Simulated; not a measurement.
# Simulated STM of Ni monolayer on Fe(100), started antiferromagnetic, part 2 of 2

What would an STM show on Ni monolayer on Fe(100), started antiferromagnetic at several biases?

Plane-wave DFT, PBE, built-in PAW (the session's first sound run).

So far, work function, upper face (eV): step 2 (relaxing the slab) 4.44.

## 3. Band densities for the images (continued)

Band density in the ca plane at fractional y = 0.000, with atoms of Fe and Ni within 0.2 Å of it.

Values in units of 1e-1 Å⁻³, 6 rows by 16 columns, each cell a mean:
```
0.0 0.1 0.7 2.4 0.1 1.3 2.3 0.1 1.9 0.9 0.1 0.0 0.0 0.0 0.0 0.0
0.1 0.3 0.2 0.1 0.4 0.2 0.2 0.2 0.1 0.1 0.0 0.0 0.0 0.0 0.0 0.0
0.1 2.4 0.8 0.1 4.7 0.8 0.1 2.4 0.2 0.1 0.0 0.0 0.0 0.0 0.0 0.0
0.1 1.7 0.6 0.1 3.1 0.7 0.1 1.6 0.2 0.1 0.0 0.0 0.0 0.0 0.0 0.0
0.0 0.2 0.3 0.3 0.2 0.3 0.4 0.1 0.1 0.2 0.0 0.0 0.0 0.0 0.0 0.0
0.0 0.1 0.8 3.8 0.1 1.8 3.6 0.1 3.9 1.8 0.1 0.0 0.0 0.0 0.0 0.0
```
Columns run along c (16.0 Å, from fractional 0.28 to 0.95 of the cell), rows up along a (4.1 Å). Atoms in or near the plane, at fractional coordinates: Fe at (0.35, 0.50), Fe at (0.41, 0.00), Fe at (0.47, 0.50), Fe at (0.53, 0.00), Fe at (0.59, 0.50), Ni at (0.64, 0.00).

By hand: a state at energy E under a flat barrier decays with κ = 0.512 √(barrier in eV) Å⁻¹. For the window at +0.05 V the mean barrier is 4.42 − (+0.03) = 4.40 eV, so κ = 1.07 Å⁻¹ for states at the zone centre; the fit gives 1.09 Å⁻¹. The two agree.

Over the biases and setpoints the corrugation runs from 0.018 to 0.27 Å.

## 4. Another functional: hamiltonian.xc = "lda"

This step: plane-wave DFT, LDA, built-in PAW; Tersoff-Hamann images, but for the change named below.

The geometry is kept and the functional is LDA; other changes against the main runs: but for the change named below files.

Contents of input.yaml:

```yaml
crystal:
  lattice:
    - [4.058792924, 0.0, 0.0]
    - [0.0, 4.058792924, 0.0]
    - [0.0, 0.0, 24.1228181818]
  atoms:
    - { symbol: Fe, position: [0.0, 0.5, 0.3523634733], spin: 2.5 }
    - { symbol: Fe, position: [0.5, 0.0, 0.3523634733], spin: 2.5 }
    - { symbol: Fe, position: [0.0, 0.0, 0.4118507185], spin: 2.5 }
    - { symbol: Fe, position: [0.5, 0.5, 0.4118507185], spin: 2.5 }
    - { symbol: Fe, position: [0.0, 0.5, 0.4716009596], spin: 2.5 }
    - { symbol: Fe, position: [0.5, 0.0, 0.4716009596], spin: 2.5 }
    - { symbol: Fe, position: [0.0, 0.0, 0.5295573332], spin: 2.5 }
    - { symbol: Fe, position: [0.5, 0.5, 0.5295573341], spin: 2.5 }
    - { symbol: Fe, position: [0.0, 0.5, 0.589842815], spin: 2.5 }
    - { symbol: Fe, position: [0.5, 0.0, 0.589842815], spin: 2.5 }
    - { symbol: Ni, position: [0.0, 0.0, 0.6431824041], spin: 3.0 }
    - { symbol: Ni, position: [0.5, 0.5, 0.643182389], spin: -3.0 }
magnetization:
  spin_polarized: true
kpoints:
  mp_grid: { grid: [16, 16, 1] }
hamiltonian:
  xc: lda
scf:
  occupations: { method: fermi_dirac, width: 0.05 }
  convergence: { dr2_threshold: 1.0e-09 }
  n_extra_bands: 25
efield:
  axis: 3
  dipole_correction: true
  ramp_position: 0.97
  ramp_width: 0.06
output:
  band_densities: [{ e_range: [-0.4, 0] }, { e_range: [0, 0.4] }]
  write_potential: true
  write_density: true
  volumetric_format: npy
```

Launch:

```bash
dft run input.yaml --threads 4 --pin off --max-ram 12288MiB --backend cpu --events-out ev --progress --plain --runs-dir out
```

It took 5.4 min on 4 threads of Intel Xeon Platinum 8488C (Sapphire Rapids), shared host; peak memory 4.5 GiB; 21 min of CPU time.

Numbers from this step:

```
energy at zero smearing        : -55738.7207 eV
total moment                   : 27.32 μB
work function, upper face      : 4.817 eV
work function, lower face      : 4.250 eV
dipole along the normal        : -0.05164 e·Å
decay constant at -0.4 V       : 1.139 Å⁻¹
decay constant at +0.4 V       : 1.216 Å⁻¹
step between the vacuum levels : 0.5672 eV
```

Tip height over the top atom over a1 and a2. Constant current at the density 6.429e-04 e/Å^3, sample bias -0.4 V.

Ten even steps from '0' (2.41 Å) to '9' (2.58 Å), each cell a mean:
```
999887654321100000112345678899
998877654322110001122345677889
888776554332211111223345567788
777665544333322222333344556677
655555444444444444444444455555
444444444445555555554444444444
333333344556666766665544333333
112223345566778887766554332221
001122345667889998876654322110
000112345678899999887654321100
000012345678999999987654321000
000112345678899999887654321100
001122345677889998877654322110
111223345567788888776554332211
222333344556677777665544333322
444444444455555655555444444444
555554444444444444444444445555
766665544333333333333344556666
887766554332221112223345566778
998876654322110001122345667889
999887654321100000112345678899
999987654321000000012345678999
```
Columns: a1 from 0 to 0.967; rows upwards: a2 from 0 to 0.967.

Tip height over the top atom over a1 and a2. Constant current at the density 5.553e-04 e/Å^3, sample bias -0.4 V, tip polarisation 0.4 along the up spin.

Ten even steps from '0' (2.41 Å) to '9' (2.58 Å), each cell a mean:
```
999887654321100000112345678899
998877654322110001122345677889
888776554332211111223345567788
777665544433332223333444556677
665555544444444444444444555556
444444444455555555555444444444
333333444556667776665544433333
222223345567778887776554332222
011122345677889998877654322111
000112345678899999887654321100
000112345678999999987654321100
000112345678899999887654321100
001122345677889998877654322110
111223345567788888776554332211
223333444556677777665544433332
444444444555556665555544444444
555555444444444444444444455555
776665544433333333333444556667
887776554332222222223345567778
998877654322111011122345677889
999887654321100000112345678899
999987654321100000112345678999
```
Columns: a1 from 0 to 0.967; rows upwards: a2 from 0 to 0.967.

Tip height over the top atom over a1 and a2. Constant current at the density 7.080e-04 e/Å^3, sample bias +0.4 V.

Ten even steps from '0' (2.35 Å) to '9' (2.62 Å), each cell a mean:
```
999987654321100000112345678999
999887654332110001123345678899
888776654432221112223445667788
777766554433333333333445566777
666655544444444444444444555666
444444444555555555555544444444
333334445566677777666554443333
222233445667788888776654433222
111123345677889998877654332111
000122345678899999887654322100
000112345678999999987654321100
000112345678999999987654321100
001123345678899999887654332110
112223445667788888776654432221
333333445566777777766554433333
444444444555666666655544444444
555555544444444444444444555555
777666554443333333334445566677
888776654433222222233445667788
998877654332111111123345677889
999887654322100000122345678899
999987654321100000112345678999
```
Columns: a1 from 0 to 0.967; rows upwards: a2 from 0 to 0.967.

Tip height over the top atom over a1 and a2. Constant current at the density 5.675e-04 e/Å^3, sample bias +0.4 V, tip polarisation 0.4 along the up spin.

Ten even steps from '_' (2.37 Å) to '@' (2.61 Å), each cell a mean:
```
@@@@@@@@%%##**++==--::....__________....::--==++**##%%@@@@@@
@@@@@@%%%%##**++==----::....______....::----==++**##%%%%@@@@
%%%%%%####****++====--::::::......::::::--====++****####%%%%
########****++++====----------------------====++++****######
******++++++++++==============================++++++++++****
==================++++++++++++++++++++++++++================
----------======++++******##########******++++======--------
::::::::----====++****####%%%%%%%%%%####****++====----::::::
........::----==++**####%%%%@@@@@@%%%%####**++==----::......
______..::::--==++**##%%%%@@@@@@@@@@%%%%##**++==--::::..____
______....::--==++**##%%@@@@@@@@@@@@@@%%##**++==--::....____
______....::--==++**##%%@@@@@@@@@@@@@@%%##**++==--::....____
____....::----==++**##%%%%@@@@@@@@@@%%%%##**++==----::....__
....::::::--====++****####%%%%%%%%%%####****++====--::::::..
------------====++++******##########******++++====----------
================++++++++++**********++++++++++==============
++++++++++++++==================================++++++++++++
######******++++======------------------======++++******####
%%%%%%####****++====----::::::::::::::----====++****####%%%%
@@@@%%%%####**++==----::..............::----==++**####%%%%@@
@@@@@@%%%%##**++==--::::..__________..::::--==++**##%%%%@@@@
@@@@@@@@%%##**++==--::....__________....::--==++**##%%@@@@@@
```
Columns: a1 from 0 to 0.967; rows upwards: a2 from 0 to 0.967.

Site moment by atom:

```tsv
atom	site moment (μB)
Fe1	2.91
Fe2	2.91
Fe3	2.36
Fe4	2.36
Fe5	2.37
Fe6	2.37
Fe7	2.36
Fe8	2.36
Fe9	2.63
Fe10	2.63
Ni11	0.87
Ni12	0.87
```

The work function comes to 4.82 eV, +0.39 eV from the first level.

## 5. Another functional: hamiltonian.xc = "rpbe"

This step: plane-wave DFT, RPBE, built-in PAW; Tersoff-Hamann images, but for the change named below.

The geometry is kept and the functional is RPBE; other changes against the main runs: but for the change named below files.

Changes to input.yaml since step 4:

```diff
@@ -23,3 +23,3 @@
 hamiltonian:
-  xc: lda
+  xc: rpbe
 scf:
```

Elapsed: 5.1 min, on 4 threads; peak memory 4.5 GiB; 20 min of CPU time.

This step gave:

* energy at zero smearing: -56538.1490 eV
* total moment: 28.27 μB
* work function, upper face: 4.233 eV
* work function, lower face: 3.709 eV
* dipole along the normal: -0.04771 e·Å
* decay constant at -0.4 V: 1.040 Å⁻¹
* decay constant at +0.4 V: 1.112 Å⁻¹
* step between the vacuum levels: 0.5241 eV

Tip height over the top atom over a1 and a2. Constant current at the density 7.207e-04 e/Å^3, sample bias -0.4 V.

Ten even steps from '_' (2.41 Å) to '@' (2.58 Å), each cell a mean:
```
@@@@@@%%%%##**++==--::....__________....::--==++**##%%%%@@@@
@@@@%%%%####**++==--::::....______....::::--==++**####%%%%@@
%%%%%%####**++++==----::::..........::::----==++++**####%%%%
######****++++====--------::::::::::--------====++++****####
**++++++++++======================================++++++++++
======================++++++++++++++++++====================
------------======++++********##********++++======----------
..::::::::----==++++****####%%%%%%####****++++==----::::::::
____....::::--==++**####%%%%@@@@@@%%%%####**++==--::::....__
______....::--==++**##%%%%@@@@@@@@@@%%%%##**++==--::....____
________..::--==++**##%%@@@@@@@@@@@@@@%%##**++==--::..______
______....::--==++**##%%%%@@@@@@@@@@%%%%##**++==--::....____
____....::::--==++**####%%%%@@@@@@%%%%####**++==--::::....__
......::::----==++++**####%%%%%%%%%%####**++++==----::::....
::::::--------====++++****##########****++++====--------::::
====================++++++++++**++++++++++==================
++++++++++==========================================++++++++
##********++++======----------------------======++++********
%%%%####****++++==----::::::::..::::::::----==++++****####%%
@@@@%%%%####**++==--::::....______....::::--==++**####%%%%@@
@@@@@@%%%%##**++==--::....__________....::--==++**##%%%%@@@@
@@@@@@@@%%##**++==--::..______________..::--==++**##%%@@@@@@
```
Columns: a1 from 0 to 0.967; rows upwards: a2 from 0 to 0.967.

Tip height over the top atom over a1 and a2. Constant current at the density 6.301e-04 e/Å^3, sample bias -0.4 V, tip polarisation 0.4 along the up spin.

Values in Å, 12 rows by 16 columns, each cell a mean:
```
2.57 2.57 2.55 2.52 2.49 2.46 2.44 2.42 2.42 2.43 2.45 2.47 2.50 2.53 2.56 2.57
2.55 2.54 2.53 2.51 2.49 2.47 2.45 2.45 2.44 2.45 2.46 2.48 2.50 2.52 2.54 2.55
2.51 2.51 2.50 2.50 2.49 2.49 2.49 2.49 2.49 2.49 2.49 2.49 2.49 2.50 2.51 2.51
2.47 2.47 2.48 2.48 2.49 2.51 2.52 2.53 2.53 2.52 2.51 2.50 2.49 2.48 2.47 2.47
2.43 2.44 2.45 2.48 2.50 2.53 2.55 2.56 2.56 2.56 2.54 2.52 2.49 2.46 2.45 2.43
2.41 2.42 2.44 2.47 2.51 2.54 2.56 2.58 2.58 2.57 2.55 2.52 2.49 2.46 2.43 2.42
2.42 2.43 2.45 2.47 2.50 2.53 2.56 2.57 2.57 2.57 2.55 2.52 2.49 2.46 2.44 2.42
2.44 2.45 2.46 2.48 2.50 2.52 2.54 2.55 2.55 2.54 2.53 2.51 2.49 2.47 2.45 2.45
2.49 2.49 2.49 2.49 2.49 2.50 2.51 2.51 2.51 2.51 2.50 2.50 2.49 2.49 2.49 2.49
2.53 2.52 2.51 2.50 2.49 2.48 2.47 2.47 2.47 2.47 2.48 2.48 2.49 2.51 2.52 2.53
2.56 2.56 2.54 2.52 2.49 2.46 2.45 2.43 2.43 2.44 2.45 2.48 2.50 2.53 2.55 2.56
2.58 2.57 2.55 2.52 2.49 2.46 2.43 2.42 2.41 2.42 2.44 2.47 2.51 2.54 2.56 2.58
```
Columns: a1 from 0 to 0.967; rows upwards: a2 from 0 to 0.967.

Tip height over the top atom over a1 and a2. Constant current at the density 8.755e-04 e/Å^3, sample bias +0.4 V.

Ten even steps from '0' (2.35 Å) to '9' (2.62 Å), each cell a mean:
```
999987654321100000112345678999
999887654332110001123345678899
888776654332211111223345667788
777666554433333333333445566677
666555544444444444444444555566
444444444555555555555544444444
333334445556677777665554443333
222233445667788888776654433222
011123345677889998877654332111
000112345678899999887654321100
000112345678999999987654321100
000112345678999999987654321100
001123345678899999887654332110
111223345667788888776654332211
333333445566677777666554433333
444444444555566666555544444444
555555544444444444444444555555
777665554443333333334445556677
888776654433222222233445667788
998877654332111011123345677889
999887654321100000112345678899
999987654321100000112345678999
```
Columns: a1 from 0 to 0.967; rows upwards: a2 from 0 to 0.967.

Tip height over the top atom over a1 and a2. Constant current at the density 6.610e-04 e/Å^3, sample bias +0.4 V, tip polarisation 0.4 along the up spin.

Ten even steps from '0' (2.36 Å) to '9' (2.62 Å), each cell a mean:
```
999987654321100000112345678999
999887654332110001123345678899
888776654432221112223445667788
777666554433333333333445566677
666555544444444444444444555566
444444444555555555555544444444
333334445566677777666554443333
222233445667788888776654433222
011123345677889998877654332111
000112345678899999887654321100
000112345678999999987654321100
000112345678999999987654321100
001123345678899999887654332110
112223445667788888776654432221
333333445566677777666554433333
444444444555566666555544444444
555555544444444444444444555555
777666554443333333334445566677
888776654433222222233445667788
998877654332111011123345677889
999887654321100000112345678899
999987654321100000112345678999
```
Columns: a1 from 0 to 0.967; rows upwards: a2 from 0 to 0.967.

The work function comes to 4.23 eV, -0.19 eV from the first level.

## 6. A changed input

This step: plane-wave DFT, PBE, built-in PAW; Tersoff-Hamann images.

A run with a changed input: it repeats the earlier run that gave the images with kpoints.mp_grid.grid from [16, 16, 1] to [4, 4, 1]; its output block differs too.

Changes to input.yaml since step 5:

```diff
@@ -21,5 +21,5 @@
 kpoints:
-  mp_grid: { grid: [16, 16, 1] }
+  mp_grid: { grid: [4, 4, 1] }
 hamiltonian:
-  xc: rpbe
+  xc: pbe
 scf:
```

It took 38 s on 4 threads; peak memory 1.6 GiB.

```tsv
quantity	this run	earlier run	difference
work function, upper face (eV)	4.397	4.424	-0.027
work function, lower face (eV)	3.827	3.880	-0.053
dipole along the normal (e·Å)	-0.05194	-0.04956	-0.0024
total moment (μB)	27.56	28.00	-0.44
decay constant at -0.4 V (Å⁻¹)	1.079	1.077	0.0018
corrugation at -0.4 V, setpoint from 2.5 Å (Å)	0.1688	0.1684	4.5e-4
corrugation at -0.4 V, setpoint from 2.5 Å, polarised tip (Å)	0.1670	0.1693	-0.0023
decay constant at +0.4 V (Å⁻¹)	1.162	1.152	0.010
corrugation at +0.4 V, setpoint from 2.5 Å (Å)	0.2675	0.2661	0.0015
```

What moves beyond 0.01 in its unit (for the dipole 0.5 % and 5e-5 e·Å, for corrugations under 0.1 Å a tenth of their size): total moment (-0.445 μB), dipole along the normal (-0.00237 e·Å), work function, lower face (-0.0532 eV), work function, upper face (-0.0272 eV) and decay constant at +0.4 V (+0.0103 Å⁻¹).

The change shows in the results, which are not taken further.

## 7. A changed input

Another changed input: it repeats the earlier run that gave the images with accuracy to low; its output block differs too.

Changes to input.yaml since step 6:

```diff
@@ -21,3 +21,3 @@
 kpoints:
-  mp_grid: { grid: [4, 4, 1] }
+  mp_grid: { grid: [16, 16, 1] }
 hamiltonian:
@@ -38 +38,2 @@
   volumetric_format: npy
+accuracy: low
```

Wall time 4.8 min (4 threads); peak memory 4.5 GiB.

```tsv
quantity	this run	earlier run	difference
work function, upper face (eV)	4.424	4.424	-1.2e-12
work function, lower face (eV)	3.880	3.880	1.1e-12
dipole along the normal (e·Å)	-0.04956	-0.04956	2.1e-13
total moment (μB)	28.00	28.00	-5.7e-14
decay constant at -0.4 V (Å⁻¹)	1.077	1.077	0
corrugation at -0.4 V, setpoint from 2.5 Å (Å)	0.1684	0.1684	0
corrugation at -0.4 V, setpoint from 2.5 Å, polarised tip (Å)	0.1693	0.1693	0
decay constant at +0.4 V (Å⁻¹)	1.152	1.152	0
corrugation at +0.4 V, setpoint from 2.5 Å (Å)	0.2661	0.2661	0
```

Nothing in the table moves by 0.01 in its unit (for the dipole 0.5 % and 5e-5 e·Å).

The change did no harm here.

## 8. Results

```
work function                                                          : 4.42 eV
filled states, sample bias -0.05 V, setpoint the mean density at 2.5 Å : corrugation 0.20 Å, highest over Ni
filled states, sample bias -0.05 V, setpoint the mean density at 4 Å   : corrugation 0.035 Å, highest over Ni
filled states, sample bias -0.4 V, setpoint the mean density at 2.5 Å  : corrugation 0.17 Å, highest over Ni
filled states, sample bias -0.4 V, setpoint the mean density at 4 Å    : corrugation 0.023 Å, highest over Ni
filled states, sample bias -1.2 V, setpoint the mean density at 2.5 Å  : corrugation 0.14 Å, highest over Ni
filled states, sample bias -1.2 V, setpoint the mean density at 4 Å    : corrugation 0.018 Å, highest over Ni
empty states, sample bias +0.05 V, setpoint the mean density at 2.5 Å  : corrugation 0.24 Å, highest over Ni
empty states, sample bias +0.05 V, setpoint the mean density at 4 Å    : corrugation 0.043 Å, highest over Ni
empty states, sample bias +0.4 V, setpoint the mean density at 2.5 Å   : corrugation 0.27 Å, highest over Ni
empty states, sample bias +0.4 V, setpoint the mean density at 4 Å     : corrugation 0.064 Å, highest over Ni
empty states, sample bias +1.2 V, setpoint the mean density at 2.5 Å   : corrugation 0.23 Å, highest over Ni
empty states, sample bias +1.2 V, setpoint the mean density at 4 Å     : corrugation 0.057 Å, highest over Ni
```

What this shows: The bright spots lie over Ni in the filled states and over Ni in the empty states, with corrugations from 0.018 to 0.27 Å. Between 3 and 5 Å the density falls as exp(−2κz) with κ from 1.08 to 1.15 Å⁻¹, so the current drops by a factor of 8.6 to 10 per ångström. A spin-polarised tip changes the corrugation; over all biases run the largest change is from 0.23 to 0.20 Å. Windows of 0.1 eV or less hold few states of the mesh, so their images are sensitive to sampling. The Tersoff-Hamann model takes an s-wave tip and leaves out forces between tip and sample. Images nearer than 3 Å are at the edge of what it can describe. The in-plane cell was held at the value typed in, not relaxed. The magnetic order is the one reached from the typed start; other orders were not compared.

[Logs are printed without paths, hosts, clocks, repeated set-up lines and the standing remarks that a program may print on its own settings, such as how far it seeks lower states.]

[Hosts, paths, dates, database ids (printed as entryN), source tags and the programs' standing remarks are cut or masked in the printed files.]
